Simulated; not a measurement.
```json
{"subject": "Work function of Ta(111): what the settings cost and change", "lattice_ang": [[4.681, 0.0, 0.0], [2.3405, 4.0539, 0.0], [0.0, 0.0, 27.5551]], "atoms": [["Ta", 0.6667, 0.6667, 0.3266], ["Ta", 0.0, 0.0, 0.3613], ["Ta", 0.3333, 0.3333, 0.396], ["Ta", 0.6667, 0.6667, 0.4306], ["Ta", 0.0, 0.0, 0.4653], ["Ta", 0.3333, 0.3333, 0.5], ["Ta", 0.6667, 0.6667, 0.5347], ["Ta", 0.0, 0.0, 0.5694], ["Ta", 0.3333, 0.3333, 0.604], ["Ta", 0.6667, 0.6667, 0.6387], ["Ta", 0.0, 0.0, 0.6734]], "method": "plane-wave DFT, PBE, built-in PAW (and 8 further levels or steps)", "program": "unnamed code", "settings_of_one_run": "metal Ta, face 111, setting PBE, built-in PAW (420 eV)", "cost": "11 runs, 56 min in all on 4 threads of Arm Neoverse N1, shared host (the runs of this entry)", "notes": "The program’s warnings: xc potential rough in thin density. The ladder’s slabs use the tabulated experimental lattice constant (two decimals; a low-temperature value for the alkali metals).", "results": {"work_function_pbe_dft_paw_420_ev": "3.500 eV", "work_function_lda_dft_paw_420_ev": "3.774 eV", "work_function_rpbe_dft_paw_420_ev": "3.354 eV", "work_function_r2scan_dft_paw_500_ev": "3.457 eV", "work_function_pbe_all_layers_relaxed": "3.821 eV", "work_function_pbe_with_spin_orbit_coupling_420_ev": "3.522 eV"}}
```

[Logs are printed without paths, hosts, clocks, repeated set-up lines and the standing remarks that a program may print on its own settings, such as how far it seeks lower states.]

[Hosts, paths, dates, database ids (printed as entryN), source tags and the programs' standing remarks are cut or masked in the printed files.]

[Maps of the electrostatic potential energy from the program leave out the sawtooth potential of an applied field or a dipole correction, so their vacuum need not be flat; planar profiles and work functions include it.]
